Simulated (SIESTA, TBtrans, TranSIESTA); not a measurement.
# 1 layer of Cu in Pt(100), on the host's in-plane sites: electron transport, first of a series, part 3 of 4

Aim: the trend of the conductance over a series that starts from 1 layer of Cu in Pt(100), on the host's in-plane sites. The current runs along the third cell vector; the first and last atoms are layers of the leads.

SIESTA 5.4.2, TranSIESTA 5.4.2 and TBtrans 5.4.2; LDA, numerical atomic orbitals (SZP), PseudoDojo norm-conserving files converted to PSML; Green functions with half-infinite leads (the session's first sound run).

So far, conductance (G₀): step 4 (T(E) at 0 V, 14 atoms, case layers 1) 1.10; step 6 (2 layers of Cu in Pt(100), on the host's in-plane sites, case …) 0.700; step 8 (16 atoms, case layers 3) 0.697.

## Step 9: The junction at zero bias, 16 atoms, case layers 4

This step: LDA, numerical atomic orbitals (SZP), PseudoDojo norm-conserving files converted to PSML; open system by non-equilibrium Green functions (TranSIESTA 5.4.2).

System of this step: 4 layers of Cu in Pt(100), on the host's in-plane sites. The cell holds 16 atoms: 12 Pt and 4 Cu. Its edges and angles: a = 2.807 Å, b = 2.807 Å, c = 29.940 Å, α = 90.0°, β = 90.0°, γ = 90.0°. Regions: left electrode layer, 4 atoms (4 Pt); scattering region, 8 atoms (4 Pt and 4 Cu); right electrode layer, 4 atoms (4 Pt). The structure's axis is c.

Changed here: layers 4.

Input file DEV.fdf:

```
SystemLabel DEV
NumberOfAtoms 16
NumberOfSpecies 2
%block ChemicalSpeciesLabel
  1 78 Pt
  2 29 Cu
%endblock ChemicalSpeciesLabel
LatticeConstant 1.0 Ang
%block LatticeVectors
  2.807214 0.000000 0.000000
  0.000000 2.807214 0.000000
  0.000000 0.000000 29.940024
%endblock LatticeVectors
AtomicCoordinatesFormat Ang
%block AtomicCoordinatesAndAtomicSpecies
  0.000000 0.000000 0.992500 1
  1.403607 1.403607 2.977500 1
  0.000000 0.000000 4.962500 1
  1.403607 1.403607 6.947500 1
  0.000000 0.000000 8.932500 1
  1.403607 1.403607 10.917500 1
  0.000000 0.000000 12.675003 2
  1.403607 1.403607 14.205009 2
  0.000000 0.000000 15.735015 2
  1.403607 1.403607 17.265021 2
  0.000000 0.000000 19.022524 1
  1.403607 1.403607 21.007524 1
  0.000000 0.000000 22.992524 1
  1.403607 1.403607 24.977524 1
  0.000000 0.000000 26.962524 1
  1.403607 1.403607 28.947524 1
%endblock AtomicCoordinatesAndAtomicSpecies
XC.Functional LDA
XC.Authors PW92
PAO.BasisSize SZP
PAO.EnergyShift 0.01 Ry
PAO.SplitNorm 0.15
Mesh.Cutoff 300 Ry
ElectronicTemperature 300 K
Spin non-polarized
MaxSCFIterations 200
SCF.MustConverge true
SCF.DM.Tolerance 0.002
SCF.H.Tolerance 0.03 eV
TS.SCF.DM.Tolerance 0.0001
TS.SCF.H.Tolerance 2.205e-04 Ry
SCF.Mixer.Method Pulay
SCF.Mixer.Weight 0.05
SCF.Mixer.History 10
WriteMullikenPop 1
%block kgrid.MonkhorstPack
  10 0 0 0.0
  0 10 0 0.0
  0 0 2 0.0
%endblock kgrid.MonkhorstPack
%block TS.Elecs
  Left
  Right
%endblock TS.Elecs
%block TS.Elec.Left
  HS ELEC.TSHS
  DM-init bulk
  chemical-potential Left
  semi-inf-direction -A3
  electrode-position 1
  bulk true
  Eta 0.0001 eV
  Out-of-core true
  tbt.Out-of-core false
%endblock TS.Elec.Left
%block TS.Elec.Right
  HS ELEC.TSHS
  DM-init bulk
  chemical-potential Right
  semi-inf-direction +A3
  electrode-position end -1
  bulk true
  Eta 0.0001 eV
  Out-of-core true
  tbt.Out-of-core false
%endblock TS.Elec.Right
%block TS.ChemPots
  Left
  Right
%endblock TS.ChemPots
%block TS.ChemPot.Left
  mu V/2
  contour.eq
    begin
      C-Left
      T-Left
    end
%endblock TS.ChemPot.Left
%block TS.Contour.C-Left
  part circle
  from -130.0 eV + V/2 to -10 kT + V/2
  points 40
  method g-legendre
%endblock TS.Contour.C-Left
%block TS.Contour.T-Left
  part tail
  from prev to inf
  points 10
  method g-fermi
%endblock TS.Contour.T-Left
%block TS.ChemPot.Right
  mu -V/2
  contour.eq
    begin
      C-Right
      T-Right
    end
%endblock TS.ChemPot.Right
%block TS.Contour.C-Right
  part circle
  from -130.0 eV - V/2 to -10 kT - V/2
  points 40
  method g-legendre
%endblock TS.Contour.C-Right
%block TS.Contour.T-Right
  part tail
  from prev to inf
  points 10
  method g-fermi
%endblock TS.Contour.T-Right
TS.Elecs.Neglect.Principal true
TS.Contours.Eq.Pole 2.5 eV
%block TS.Contours.nEq
  neq
%endblock TS.Contours.nEq
%block TS.Contour.nEq.neq
  part line
  from -|V|/2 - 5 kT to |V|/2 + 5 kT
  delta 0.02 eV
  method mid-rule
%endblock TS.Contour.nEq.neq
Diag.ParallelOverK true
SaveElectrostaticPotential true
DM.UseSaveDM true
SolutionMethod transiesta
TS.Voltage 0 eV
TS.SCF.dQ.Converge false
TS.Contours.nEq.Eta 0.005 eV
```

The run is started by

```sh
OMP_NUM_THREADS=1 mpirun -n 4 siesta DEV.fdf > s3.scf0.out
```

The log of the run:

```text
[...]
initatomlists: Number of atoms, orbitals, and projectors:     16   208   456
siesta: k-grid: Number of k-points = 116
ts: Voltage                                         =    0.0000 Volts
Attempting to read DM, EDM from TSDE file... Failed...
Attempting to read DM from file... Failed...
InitMesh: MESH = 30 x 30 x 320 = 288000
[...]
iscf     Eharris(eV)        E_KS(eV)     FreeEng(eV)     dDmax    Ef(eV) dHmax(eV)
[...]
ts-scf:   11   -73025.255182   -73025.244107   -73025.244107  0.000220 -3.260560  0.004816
[...]
ts-scf:   13   -73025.244288   -73025.252007   -73025.252007  0.000206 -3.260560  0.002252
ts-q:   147.238    71.229     0.767    71.229     0.767 -0.127E-03
ts-scf:   14   -73025.252941   -73025.252447   -73025.252447  0.000006 -3.260560  0.001224
[...]
SCF Convergence by DM+H criterion
max |DM_out - DM_in|         :     0.0000064990
max |H_out - H_in|      (eV) :     0.0012238131
     Q(TS) - Q(dev)          :    -0.0001271234
SCF cycle converged after 14 iterations
Total charge                  [Q]  :    291.99987
Excess charge                [dQ]  : -1.27123E-04
siesta:         Total =  -63273.860023
siesta:         Fermi =      -3.260560
Job completed
```

Wall time 2.3 min (4 MPI ranks of Arm Neoverse V1, shared host); peak memory 0.8 GiB.

The open region is not held to a fixed charge; it ends 1.3e-4 electron under neutrality, which is small.

## Step 10: T(E) at 0 V, 16 atoms, case layers 4

This step: LDA, numerical atomic orbitals (SZP), PseudoDojo norm-conserving files converted to PSML; open system by non-equilibrium Green functions (TBtrans 5.4.2).

Input file TBT.fdf:

```
TS.Voltage 0 eV
%block TBT.k
  18 0 0 0.0
  0 18 0 0.0
  0 0 1 0.0
%endblock TBT.k
%block TBT.Contour.line
  from -1.02 eV to 1.02 eV
  delta 0.04 eV
  method mid-rule
%endblock TBT.Contour.line
TBT.T.Bulk true
TBT.DOS.Gf true
TBT.T.Eig 0
TBT.Elecs.Eta 0.0001 eV
%include DEV.fdf
```

The run is started by

```sh
OMP_NUM_THREADS=1 mpirun -n 4 tbtrans TBT.fdf > s3.tbt0.out
```

The log of the run:

```text
[set-up: chosen lines alone; mixer, timer, moment and ruler lines and repeats of a warning are left out throughout]
                           *  WELCOME TO TBtrans  *
reinit: Reading from file TBT.fdf
reinit: System Label: DEV
tbt: Number of transport k-points = 164
tbt: Electronic temperature (reference)             =  300.0000 K
tbt: No applied bias
tbt:           >> Electrodes <<
tbt: >> Left
tbt:   Chemical shift                               =    0.000000 eV
tbt:   Electronic temperature                       =  300.000000 K
[...]
tbt:   Chemical shift                               =    0.000000 eV
tbt:   Electronic temperature                       =  300.000000 K
tbt:   Electrode self-energy imaginary Eta          =  0.1000E-03 eV
ts:              >> TBtrans contour <<
 Left principal cell is perfect!
 Right principal cell is perfect!
Region (8): [A]-device
  [ 5 -- 12 ]
  [ 1 -- 4 ]
  [ 5 -- 8 ]
  [ 13 -- 16 ]
  [ 9 -- 12 ]
Region (3): [TRI] device region
tbt: [memory] sum of electrode and sparse: 3.689 MB
tbt: Estimated file size of DEV.TBT.nc: 6.741 MB
[...]
Currents (ensure entire Fermi function window):
Left -> Right, V [V] / I [A]:  0.00000     V /  0.00000     A
Left -> Right, V [V] / P [W]:  0.00000     V /  0.00000     W
```

The job ended after 41 s (4 MPI ranks; peak memory 0.19 GiB).

One spin. The transmission by energy, zero at the Fermi level:

energy (eV), transmission and a bar from the least value:
```
   -1.000      0.539 
   -0.960      0.604 #########
   -0.880      0.672 ##################
   -0.840      0.680 ###################
   -0.800      0.676 ##################
   -0.760      0.721 ########################
   -0.720      0.705 ######################
   -0.680      0.660 ################
   -0.640      0.656 ################
   -0.560      0.655 ################
   -0.520      0.659 ################
   -0.440      0.736 ##########################
   -0.400      0.751 ############################
   -0.360      0.756 #############################
   -0.280      0.723 #########################
   -0.240      0.747 ############################
   -0.200      0.743 ###########################
   -0.160      0.763 ##############################
   -0.120      0.706 ######################
   -0.080      0.680 ###################
   -0.040      0.684 ###################
    0.000      0.710 #######################
    0.040      0.710 #######################
    0.080      0.720 ########################
    0.120      0.693 #####################
    0.200      0.682 ###################
    0.240      0.682 ###################
    0.280      0.683 ###################
    0.360      0.704 ######################
    0.400      0.700 ######################
    0.440      0.698 #####################
    0.520      0.695 #####################
    0.560      0.694 #####################
    0.640      0.690 ####################
    0.680      0.687 ####################
    0.720      0.683 ###################
    0.800      0.696 #####################
    0.840      0.690 ####################
    0.880      0.684 ###################
    0.960      0.717 ########################
    1.000      0.763 ##############################
```

The conductance is 0.703 G0, 0.64 times that of the case layers 1. Per area that is a resistance of 0.00145 Ω µm², or 0.967 fΩ m² once the contact resistance of the lead's 2.118 channels (thermal mean) is taken off.

## Step 11: Self-consistent junction, 0 V, 18 atoms, case layers 5

This step: LDA, numerical atomic orbitals (SZP), PseudoDojo norm-conserving files converted to PSML; open system by non-equilibrium Green functions (TranSIESTA 5.4.2).

System of this step: 5 layers of Cu in Pt(100), on the host's in-plane sites. The cell holds 18 atoms: 13 Pt and 5 Cu. Its edges and angles: a = 2.807 Å, b = 2.807 Å, c = 33.455 Å, α = 90.0°, β = 90.0°, γ = 90.0°. Regions: left electrode layer, 4 atoms (4 Pt); scattering region, 10 atoms (5 Pt and 5 Cu); right electrode layer, 4 atoms (4 Pt). The structure's axis is c.

Changed here: layers 5.

DEV.fdf, as its differences from that of step 9:

```diff
@@ -1,3 +1,3 @@
 SystemLabel DEV
-NumberOfAtoms 16
+NumberOfAtoms 18
 NumberOfSpecies 2
@@ -11,3 +11,3 @@
   0.000000 2.807214 0.000000
-  0.000000 0.000000 29.940024
+  0.000000 0.000000 33.455030
 %endblock LatticeVectors
@@ -25,8 +25,10 @@
   1.403607 1.403607 17.265021 2
-  0.000000 0.000000 19.022524 1
-  1.403607 1.403607 21.007524 1
-  0.000000 0.000000 22.992524 1
-  1.403607 1.403607 24.977524 1
-  0.000000 0.000000 26.962524 1
-  1.403607 1.403607 28.947524 1
+  0.000000 0.000000 18.795027 2
+  1.403607 1.403607 20.552530 1
+  0.000000 0.000000 22.537530 1
+  1.403607 1.403607 24.522530 1
+  0.000000 0.000000 26.507530 1
+  1.403607 1.403607 28.492530 1
+  0.000000 0.000000 30.477530 1
+  1.403607 1.403607 32.462530 1
 %endblock AtomicCoordinatesAndAtomicSpecies
```

The run is started by

```sh
OMP_NUM_THREADS=1 mpirun -n 4 siesta DEV.fdf > s4.scf0.out
```

The log of the run:

```text
[...]
initatomlists: Number of atoms, orbitals, and projectors:     18   234   506
siesta: k-grid: Number of k-points = 116
ts: Voltage                                         =    0.0000 Volts
Attempting to read DM, EDM from TSDE file... Failed...
Attempting to read DM from file... Failed...
InitMesh: MESH = 30 x 30 x 360 = 324000
[...]
iscf     Eharris(eV)        E_KS(eV)     FreeEng(eV)     dDmax    Ef(eV) dHmax(eV)
[...]
ts-scf:   12   -81733.972565   -81734.000226   -81734.000226  0.000970 -3.260849  0.106124
[...]
ts-scf:   14   -81734.002181   -81734.002555   -81734.002555  0.000048 -3.260849  0.004411
ts-q:   184.230    71.229     0.767    71.229     0.774  0.736E-04
ts-scf:   15   -81734.005755   -81734.004200   -81734.004200  0.000041 -3.260849  0.000877
[...]
SCF Convergence by DM+H criterion
max |DM_out - DM_in|         :     0.0000408014
max |H_out - H_in|      (eV) :     0.0008766457
     Q(TS) - Q(dev)          :     0.0000736181
SCF cycle converged after 15 iterations
Total charge                  [Q]  :    329.00007
Excess charge                [dQ]  :  7.36181E-05
siesta:         Total =  -71982.611776
siesta:         Fermi =      -3.260849
Job completed
```

The job ended after 3.1 min (4 MPI ranks; peak memory 0.83 GiB).

The open region is not held to a fixed charge; it ends 7.4e-5 electron over neutrality, which is small.

## Step 12: Transmission at zero bias, 18 atoms, case layers 5

This step: LDA, numerical atomic orbitals (SZP), PseudoDojo norm-conserving files converted to PSML; open system by non-equilibrium Green functions (TBtrans 5.4.2).

TBT.fdf is that of step 10.

The run is started by

```sh
OMP_NUM_THREADS=1 mpirun -n 4 tbtrans TBT.fdf > s4.tbt0.out
```

The log of the run:

```text
[set-up: chosen lines alone; mixer, timer, moment and ruler lines and repeats of a warning are left out throughout]
                           *  WELCOME TO TBtrans  *
reinit: Reading from file TBT.fdf
reinit: System Label: DEV
tbt: Number of transport k-points = 164
tbt: Electronic temperature (reference)             =  300.0000 K
tbt: No applied bias
tbt:           >> Electrodes <<
tbt: >> Left
tbt:   Chemical shift                               =    0.000000 eV
tbt:   Electronic temperature                       =  300.000000 K
[...]
tbt:   Electronic temperature                       =  300.000000 K
tbt:   Electrode self-energy imaginary Eta          =  0.1000E-03 eV
ts:              >> TBtrans contour <<
 Left principal cell is perfect!
 Right principal cell is perfect!
Region (10): [A]-device
  [ 5 -- 14 ]
  [ 1 -- 4 ]
  [ 5 -- 8 ]
  [ 15 -- 18 ]
  [ 11 -- 14 ]
Region (4): [TRI] device region
tbt: [memory] sum of electrode and sparse: 4.073 MB
tbt: Estimated file size of DEV.TBT.nc: 7.571 MB
[...]
Currents (ensure entire Fermi function window):
Left -> Right, V [V] / I [A]:  0.00000     V /  0.00000     A
Left -> Right, V [V] / P [W]:  0.00000     V /  0.00000     W
```

It took 43 s on 4 MPI ranks; peak memory 0.2 GiB.

One spin. The transmission by energy, zero at the Fermi level:

```tsv
energy (eV)	transmission
-1.000	0.557
-0.920	0.637
-0.800	0.621
-0.720	0.661
-0.640	0.692
-0.600	0.673
-0.520	0.709
-0.440	0.774
-0.360	0.784
-0.320	0.753
-0.240	0.767
-0.160	0.745
-0.040	0.713
0.000	0.695
0.040	0.687
0.160	0.652
0.240	0.651
0.320	0.694
0.440	0.664
0.520	0.662
0.600	0.663
0.720	0.656
0.800	0.661
0.920	0.658
1.000	0.750
```

The conductance is 0.697 G0, 0.63 times that of the case layers 1. Per area that is a resistance of 0.00146 Ω µm², or 0.980 fΩ m² once the contact resistance of the lead's 2.118 channels (thermal mean) is taken off.

(Part 3 of 4 ends here.)

[Logs are printed without paths, hosts, clocks, repeated set-up lines and the standing remarks that a program may print on its own settings, such as how far it seeks lower states.]

[Hosts, paths, dates, database ids (printed as entryN), source tags and the programs' standing remarks are cut or masked in the printed files.]

[The hand estimate by Mott's formula is printed only where it lies within 25 % of the full integral.]
